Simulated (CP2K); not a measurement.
**NEXAFS of 1,2-azaborine from linear-response TDDFT**

Where do the core excitations of 1,2-azaborine lie (C K edge), and which settings decide that?

Calculated with CP2K 2026.2; linear-response TDDFT with core-valence separation, all-electron GAPW.

## Step 1: The starting structure

Bond lengths: C1–C2 1.486 Å, C2–C3 1.344 Å, C3–N4 1.436 Å, N4–B5 1.523 Å, C1–C6 1.339 Å, B5–C6 1.561 Å, C1–H7 1.082 Å, C2–H8 1.082 Å, C3–H9 1.083 Å, N4–H10 1.044 Å, B5–H11 1.181 Å, C6–H12 1.082 Å. Angles: C1–C2–C3 121.9°, C1–C2–H8 118.8°, C3–C2–H8 119.3°, C2–C1–C6 122.3°, C2–C1–H7 118.6°, C6–C1–H7 119.1°, C2–C3–N4 121.5°, C2–C3–H9 119.3°, N4–C3–H9 119.2°, C3–N4–B5 119.5°, C3–N4–H10 120.4°, B5–N4–H10 120.2°, N4–B5–C6 115.8°, N4–B5–H11 121.8°.

## Step 2: Relaxing the start structure

The start structure is a rough guess, built from the bonding pattern.

The input, run.inp:

```
&GLOBAL
  PROJECT mol
  RUN_TYPE GEO_OPT
  PRINT_LEVEL LOW
  PREFERRED_DIAG_LIBRARY SCALAPACK
&END GLOBAL
&MOTION
  &GEO_OPT
    OPTIMIZER BFGS
    MAX_ITER 60
    MAX_FORCE 6.0E-4
    MAX_DR 6.0E-3
    RMS_DR 3.0E-3
  &END GEO_OPT
&END MOTION
&FORCE_EVAL
  &DFT
    BASIS_SET_FILE_NAME BASIS_MOLOPT_UZH
    POTENTIAL_FILE_NAME POTENTIAL_UZH
    CHARGE 0
    &MGRID
      CUTOFF 320
      REL_CUTOFF 40
    &END MGRID
    &SCF
      EPS_SCF 1.0E-6
      MAX_SCF 60
    &END SCF
    &XC
      &XC_FUNCTIONAL PBE
      &END XC_FUNCTIONAL
    &END XC
  &END DFT
  &SUBSYS
    &CELL
      ABC 13 13 13
      PERIODIC XYZ
    &END CELL
    &TOPOLOGY
      &CENTER_COORDINATES
      &END CENTER_COORDINATES
    &END TOPOLOGY
    &COORD
      C     1.190800   -0.763500    0.002900
      C    -0.156000   -1.386900    0.071500
      C    -1.280900   -0.651700    0.068000
      N    -1.238900    0.782200   -0.002500
      B     0.107500    1.489500   -0.075000
      C     1.362900    0.562500   -0.066000
      H     2.060800   -1.407600    0.009200
      H    -0.228600   -2.465600    0.125700
      H    -2.240500   -1.150100    0.119500
      H    -2.123100    1.336600   -0.004000
      H     0.189600    2.666300   -0.134200
      H     2.356400    0.988400   -0.115000
    &END COORD
    &KIND C
      BASIS_SET TZV2P-MOLOPT-PBE-GTH-q4
      POTENTIAL GTH-PBE-q4
    &END KIND
    &KIND N
      BASIS_SET TZV2P-MOLOPT-PBE-GTH-q5
      POTENTIAL GTH-PBE-q5
    &END KIND
    &KIND B
      BASIS_SET TZV2P-MOLOPT-PBE-GTH-q3
      POTENTIAL GTH-PBE-q3
    &END KIND
    &KIND H
      BASIS_SET TZV2P-MOLOPT-PBE-GTH-q1
      POTENTIAL GTH-PBE-q1
    &END KIND
  &END SUBSYS
&END FORCE_EVAL
```

Command:

```console
OMP_NUM_THREADS=2 cp2k.psmp -i run.inp -o run.out
```

Numbers of over 12 decimals in the logs are rounded to 6 here.

The program printed:

```text
 [... set-up and first SCF ...]
    19 DIIS/Diag.  0.69E-07    1.4     0.00000017       -39.0989169433 -1.28E-12
  *** SCF run converged in    19 steps ***
  Electronic density on regular grids:        -29.9999999999        0.0000000001
  Core density on regular grids:               29.9999999974       -0.0000000026
  Total charge density on r-space grids:       -0.0000000025
  Total charge density g-space grids:          -0.0000000025
  Overlap energy of the core charge distribution:               5.52079e-06
[...]
Total charge density on r-space grids:       -0.0000000024
  Total charge density g-space grids:          -0.0000000024
  Overlap energy of the core charge distribution:               4.5557e-06
  Self energy of the core charge distribution:                -92.666600
  Core Hamiltonian energy:                                     29.022195
  Hartree energy:                                              37.226975
  Exchange-correlation energy:                                -12.696553
  Total energy:                                               -39.113979
 ENERGY| Total FORCE_EVAL ( QS ) energy [hartree]            -39.113979
```

It took 4.6 min on 2 threads of Arm Neoverse V1, shared host; peak memory 1.2 GiB.

The optimisation converged. Bond lengths (Å): C1–C2 1.422, C1–C6 1.384, C2–C3 1.374, C3–N4 1.369, N4–B5 1.441, B5–C6 1.509, C–H 1.088 to 1.094, N–H 1.017, B–H 1.198.

## Step 3: C K edge, PBEh(45%), aug-cc-pVDZ

One atom of each bonding pattern is excited: C1 (bonded to 2 C and H), C2 (bonded to 2 C and H), C3 (bonded to C, N and H) and C6 (bonded to B, C and H).

The input, run.inp:

```
&GLOBAL
  PROJECT mol
  RUN_TYPE ENERGY
  PRINT_LEVEL LOW
  PREFERRED_DIAG_LIBRARY SCALAPACK
&END GLOBAL
&FORCE_EVAL
  &DFT
    BASIS_SET_FILE_NAME EMSL_BASIS_SETS
    POTENTIAL_FILE_NAME POTENTIAL
    AUTO_BASIS RI_XAS MEDIUM
    CHARGE 0
    &MGRID
      CUTOFF 300
      REL_CUTOFF 50
      NGRIDS 5
    &END MGRID
    &QS
      METHOD GAPW
    &END QS
    &POISSON
      PERIODIC NONE
      PSOLVER WAVELET
    &END POISSON
    &SCF
      SCF_GUESS ATOMIC
      EPS_SCF 1.0E-07
      MAX_SCF 60
    &END SCF
    &XC
      &XC_FUNCTIONAL
        &HYB_GGA_XC_PBEH
          _BETA 0.45
        &END HYB_GGA_XC_PBEH
      &END XC_FUNCTIONAL
      &HF
        FRACTION 0.45
        &MEMORY
          MAX_MEMORY 6000
        &END MEMORY
      &END HF
    &END XC
    &XAS_TDP
      &DONOR_STATES
        DEFINE_EXCITED BY_INDEX
        ATOM_LIST 1 2 3 6
        STATE_TYPES 1s 1s 1s 1s
        N_SEARCH 6
        LOCALIZE
      &END DONOR_STATES
      TAMM_DANCOFF T
      N_EXCITED 30
      GRID C 150 200
      &KERNEL
        RI_REGION 3
        &XC_FUNCTIONAL
          &HYB_GGA_XC_PBEH
            _BETA 0.45
          &END HYB_GGA_XC_PBEH
        &END XC_FUNCTIONAL
        &EXACT_EXCHANGE
          FRACTION 0.45
        &END EXACT_EXCHANGE
      &END KERNEL
    &END XAS_TDP
    &LOCALIZE
    &END LOCALIZE
  &END DFT
  &SUBSYS
    &CELL
      ABC 14 14 14
      PERIODIC NONE
    &END CELL
    &TOPOLOGY
      &CENTER_COORDINATES
      &END CENTER_COORDINATES
    &END TOPOLOGY
    &COORD
      C     1.164787   -0.786849    0.003846
      C    -0.121846   -1.387934    0.075668
      C    -1.249585   -0.603153    0.070412
      N    -1.148473    0.760388   -0.003316
      B     0.103694    1.470367   -0.078793
      C     1.325743    0.585380   -0.072408
      H     2.034051   -1.450523    0.010315
      H    -0.229484   -2.469440    0.134589
      H    -2.251786   -1.026795    0.123045
      H    -2.032322    1.263174   -0.001873
      H     0.062937    2.666266   -0.137235
      H     2.342282    0.979119   -0.124251
    &END COORD
    &KIND C
      BASIS_SET aug-cc-pVDZ
      POTENTIAL ALL
    &END KIND
    &KIND N
      BASIS_SET aug-cc-pVDZ
      POTENTIAL ALL
    &END KIND
    &KIND B
      BASIS_SET aug-cc-pVDZ
      POTENTIAL ALL
    &END KIND
    &KIND H
      BASIS_SET aug-cc-pVDZ
      POTENTIAL ALL
    &END KIND
  &END SUBSYS
&END FORCE_EVAL
```

The program printed:

```text
[banner, memory and clock lines left out]
 [... set-up lines ...]
 [... banner ...]
 TOTAL NUMBERS AND MAXIMUM NUMBERS
  Total number of            - Atomic kinds:                                   4
                             - Atoms:                                         12
                             - Shell sets:                                    78
                             - Shells:                                        84
                             - Primitive Cartesian functions:                144
                             - Cartesian basis functions:                    204
                             - Spherical basis functions:                    192
  Maximum angular momentum of the orbital basis functions:                     2
 SCF PARAMETERS         Density guess:                                    ATOMIC
                        max_scf:                                              60
                        max_scf_history:                                       0
                        max_diis:                                              4
                        eps_scf:                                        1.00E-07
                        eps_scf_history:                                0.00E+00
                        eps_diis:                                       1.00E-01
                        eps_eigval:                                     1.00E-05
                        level_shift [a.u.]:                             0.000000
                        Mixing method:                           DIRECT_P_MIXING
                        No outer SCF
 Extrapolation method: initial_guess
 Number of electrons:                                                         42
 Number of occupied orbitals:                                                 21
 Number of molecular orbitals:                                                21
 Number of orbital functions:                                                192
 Number of independent orbital functions:                                    192
 SCF WAVEFUNCTION OPTIMIZATION
  Step     Update method      Time    Convergence         Total energy    Change
     1 P_Mix/Diag. 0.40E+00   19.2     1.80643599      -237.2098985411 -2.37E+02
     2 P_Mix/Diag. 0.40E+00    4.1     0.92865809      -236.2785137023  9.31E-01
     3 P_Mix/Diag. 0.40E+00    4.1     0.50928219      -235.8587014772  4.20E-01
     4 P_Mix/Diag. 0.40E+00    4.1     0.29474806      -235.6602348033  1.98E-01
     5 P_Mix/Diag. 0.40E+00    4.0     0.17555661      -235.5610567676  9.92E-02
     6 P_Mix/Diag. 0.40E+00    4.0     0.10391238      -235.5089494451  5.21E-02
     7 P_Mix/Diag. 0.40E+00    4.0     0.06104004      -235.4804429941  2.85E-02
     8 DIIS/Diag.  0.17E-02    4.0     0.05867639      -235.4643714205  1.61E-02
     9 DIIS/Diag.  0.16E-03    4.0     0.00011990      -235.4418330349  2.25E-02
    10 DIIS/Diag.  0.16E-03    4.0     0.00028262      -235.4418330254  9.49E-09
    11 DIIS/Diag.  0.75E-04    4.2     0.00012325      -235.4418331809 -1.56E-07
    12 DIIS/Diag.  0.23E-04    4.0     0.00005078      -235.4418332160 -3.50E-08
    13 DIIS/Diag.  0.96E-05    4.0     0.00000915      -235.4418332181 -2.12E-09
    14 DIIS/Diag.  0.51E-05    4.0     0.00000450      -235.4418332183 -2.10E-10
    15 DIIS/Diag.  0.28E-05    4.0     0.00000184      -235.4418332183 -2.57E-11
    16 DIIS/Diag.  0.72E-06    4.0     0.00000081      -235.4418332183 -5.43E-12
    17 DIIS/Diag.  0.25E-06    4.0     0.00000028      -235.4418332183 -6.25E-13
    18 DIIS/Diag.  0.14E-06    4.1     0.00000013      -235.4418332183  2.56E-13
    19 DIIS/Diag.  0.28E-07    4.2     0.00000001      -235.4418332183 -1.42E-13
  *** SCF run converged in    19 steps ***
  Electronic density on regular grids:        -30.8034450977       11.1965549023
  Core density on regular grids:               42.0000000000       -0.0000000000
  Hard and soft densities (Lebedev):         -226.7744225830     -215.5778671044
  Total Rho_soft + Rho1_hard - Rho1_soft      -42.0000005764
  Total charge density (r-space):              -0.0000005764
  Total Rho_soft + Rho0_soft (g-space):        -0.0000006503
  Overlap energy of the core charge distribution:               1.82526e-05
  Self energy of the core charge distribution:               -188.965745
  Core Hamiltonian energy:                                    -40.271574
  Hartree energy:                                              75.059645
  Exchange-correlation energy:                                 -7.794589
  Hartree-Fock Exchange energy:                               -15.017085
  GAPW| Exc from hard and soft atomic rho1:                   -11.853308
  GAPW| local Eh = 1 center integrals:                        -46.599197
  Total energy:                                              -235.441833
  !===========================================================================!
  !                              XAS TDP                                      !
  !    Starting TDDFPT driven X-rays absorption spectroscopy calculations     !
  !===========================================================================!
  # Create and initialize the XAS_TDP environment
 LOCALIZE| The spread relative to a set of orbitals is computed
 LOCALIZE| Orbitals to be localized: Those with index between          1 and        6
 LOCALIZE| Spread defined by the Berry phase operator
 LOCALIZE| Optimal unitary transformation generated by Jacobi algorithm
  XAS_TDP| Reference calculation: Restricted Closed-Shell Kohn-Sham
  XAS_TDP| Tamm-Dancoff Approximation (TDA): On
  XAS_TDP| Transition Dipole Representation: VELOCITY
  XAS_TDP| EPS_PGF_XAS: 1.0E-05 (= EPS_PGF_ORB)
  XAS_TDP| EPS_FILTER: 1.0E-10
  XAS_TDP| Radial Grid(s) Info: Kind,  na,  nr
                                   C, 150, 200
  XAS_TDP| RI Region's Radius:  3.00 Ang
  XAS_TDP| XC Kernel Functional(s) used for the kernel:
 [... set-up lines ...]
  XAS_TDP| Exact Exchange Kernel: Yes
  EXACT_EXCHANGE| Scale: 0.450
  EXACT_EXCHANGE| Potential : Coulomb
  EXACT_EXCHANGE| EPS_SCREENING: 1.0E-08
  XAS_TDP| Overlap matrix occupation:  1.00
  # Localizing core orbitals for better identification
    Spread Functional     sum_in -w_i ln(|z_in|^2)    sum_in w_i(1-|z_in|^2)
                          sum_in w_i(1-|z_in|^2)/n
    Initial Spread (Berry) :                 0.6190049297        0.6183775065
                                             0.1030629177
    Localization by iterative Jacobi rotation
    Localization  for spin   1 converged in      2 iterations
    Spread Functional     sum_in -w_i ln(|z_in|^2)    sum_in w_i(1-|z_in|^2)
                          sum_in w_i(1-|z_in|^2)/n
    Total Spread (Berry) :                   0.6105753553        0.6099640110
                                             0.1016606685
  # Diagonalize localized MOs wrt the KS matrix in the subspace of each excited
    atom for better donor state identification.
  # Assign the relevant subset of the    6  lowest energy MOs to excited atoms
                    Associated    Associated        Distance to   MO spread (Ang^2)
  Spin  MO index    atom index     atom kind    MO center (Ang)   -w_i ln(|z_ij|^2)
     1         2             3             C          8.297E-05           2.756E-02
     1         3             1             C          1.758E-05           2.756E-02
     1         4             2             C          1.644E-05           2.757E-02
     1         5             6             C          5.996E-05           2.757E-02
  # Integrating the xc kernel on the atomic grids ...
      Excited atom, natoms in RI_REGION:
                 1                    9
                 2                    9
                 3                    9
                 6                    9
  # Computing the RI 3-center Coulomb integrals ...
  # Computing the RI 3-center Exchange integrals for batch    1(/   2) of 2 atoms of kind: C
  # Start of calculations for donor state of type 1s for atom   2 of kind C
    The following localized MO(s) have been associated with the donor state(s)
    based on the overlap with the components of a minimal STO basis:
                                             Spin   MO index     overlap(sum)
                                                1          4          0.98263
    The next best overlap for spin 1 is 0.00000 for MO with index    1
    Mulliken population analysis retricted to the associated MO(s) yields:
                                                  Spin  MO index     charge
                                                     1         4      0.981
    Calculations done:
    First singlet XAS excitation energy (eV):                281.755672
  # Start of calculations for donor state of type 1s for atom   3 of kind C
    The following localized MO(s) have been associated with the donor state(s)
    based on the overlap with the components of a minimal STO basis:
                                             Spin   MO index     overlap(sum)
                                                1          2          0.98441
    The next best overlap for spin 1 is 0.00000 for MO with index    1
    Mulliken population analysis retricted to the associated MO(s) yields:
                                                  Spin  MO index     charge
                                                     1         2      0.983
    Calculations done:
    First singlet XAS excitation energy (eV):                281.950536
  # Computing the RI 3-center Exchange integrals for batch    2(/   2) of 2 atoms of kind: C
  # Start of calculations for donor state of type 1s for atom   1 of kind C
    The following localized MO(s) have been associated with the donor state(s)
    based on the overlap with the components of a minimal STO basis:
                                             Spin   MO index     overlap(sum)
                                                1          3          0.98081
    The next best overlap for spin 1 is 0.00000 for MO with index    1
    Mulliken population analysis retricted to the associated MO(s) yields:
                                                  Spin  MO index     charge
                                                     1         3      0.979
    Calculations done:
    First singlet XAS excitation energy (eV):                281.004083
  # Start of calculations for donor state of type 1s for atom   6 of kind C
    The following localized MO(s) have been associated with the donor state(s)
    based on the overlap with the components of a minimal STO basis:
                                             Spin   MO index     overlap(sum)
                                                1          5          0.98521
    The next best overlap for spin 1 is 0.00000 for MO with index    1
    Mulliken population analysis retricted to the associated MO(s) yields:
                                                  Spin  MO index     charge
                                                     1         5      0.984
    Calculations done:
    First singlet XAS excitation energy (eV):                280.348254
  !===========================================================================!
  !     End of TDDFPT driven X-rays absorption spectroscopy calculations      !
  !===========================================================================!
 ENERGY| Total FORCE_EVAL ( QS ) energy [hartree]           -235.441833
```

The job ended after 1.9 min (2 threads; peak memory 2.2 GiB; 3.3 min of CPU time).

192 basis functions. The leading line of an atom is its first one with 35 % of the strongest within 2.5 eV of its lowest line over the strength cut. The first lines with a strength over 0.0015, states within 0.01 eV together:

```
                     atom  energy (eV)  states  strength, one atom
 C1 (bonded to 2 C and H)       281.00       1              0.0530
                                284.07       1              0.0028
                                284.41       1              0.0099
                                285.21       1              0.0030
                                285.88       2              0.0019
                                286.69       1              0.0071
                                287.07       1              0.0055
 C2 (bonded to 2 C and H)       281.76       1              0.0379
                                282.74       1              0.0115
                                283.88       1              0.0093
                                284.77       1              0.0023
                                285.36       1              0.0026
                                285.52       1              0.0018
                                286.41       1              0.0044
C3 (bonded to C, N and H)       281.95       1              0.0560
                                284.92       1              0.0132
                                285.14       1              0.0018
                                286.45       1              0.0025
                                287.73       1              0.0053
                                287.75       1              0.0039
                                288.03       1              0.0018
C6 (bonded to B, C and H)       280.35       1              0.0410
                                282.73       1              0.0067
                                283.48       1              0.0064
                                284.05       1              0.0031
                                284.68       1              0.0015
                                284.86       1              0.0015
                                285.67       1              0.0033
```

On this uncorrected scale the thresholds (GW2X ionisation energy less its shift, from the run below) lie at C1 286.3, C2 285.9, C3 287.3 and C6 285.1 eV; lines above them are discretised continuum.

Broadened with Gaussians of full width 0.5 eV, alike atoms added (oscillator strength per eV; rows of zeros left out):

```
E (eV)    sum     C1     C2     C3
279.75  0.001  0.000  0.000  0.000
280.00  0.020  0.000  0.000  0.000
280.25  0.069  0.000  0.000  0.000
280.50  0.066  0.006  0.000  0.000
280.75  0.062  0.049  0.000  0.000
281.00  0.100  0.100  0.000  0.000
281.25  0.056  0.051  0.004  0.000
281.50  0.052  0.007  0.034  0.011
281.75  0.139  0.000  0.071  0.067
282.00  0.139  0.000  0.037  0.102
282.25  0.046  0.000  0.006  0.039
282.50  0.022  0.000  0.011  0.004
282.75  0.034  0.000  0.022  0.000
283.00  0.017  0.000  0.010  0.000
283.25  0.009  0.000  0.001  0.000
283.50  0.016  0.000  0.004  0.000
283.75  0.024  0.002  0.015  0.000
284.00  0.029  0.008  0.015  0.000
284.25  0.027  0.018  0.004  0.000
284.50  0.028  0.018  0.002  0.003
284.75  0.036  0.006  0.005  0.018
285.00  0.040  0.004  0.006  0.026
285.25  0.026  0.006  0.008  0.011
285.50  0.018  0.003  0.008  0.001
285.75  0.021  0.004  0.004  0.000
286.00  0.029  0.004  0.002  0.001
286.25  0.044  0.003  0.008  0.005
286.50  0.052  0.010  0.012  0.007
286.75  0.042  0.018  0.009  0.007
287.00  0.036  0.020  0.005  0.006
287.25  0.030  0.013  0.007  0.005
287.50  0.038  0.005  0.015  0.010
287.75  0.056  0.008  0.015  0.019
288.00  0.048  0.013  0.012  0.013
288.25  0.040  0.012  0.015  0.009
288.50  0.040  0.017  0.011  0.012
288.75  0.028  0.013  0.003  0.010
289.00  0.026  0.005  0.004  0.014
```

(Continued in part 2 of 3.)

[Banner, clock and machine lines of the logs are left out without a mark of their own.]

[Logs are printed without paths, hosts, clocks, repeated set-up lines and the standing remarks that a program may print on its own settings, such as how far it seeks lower states.]

[Hosts, paths, dates, database ids (printed as entryN), source tags and the programs' standing remarks are cut or masked in the printed files.]
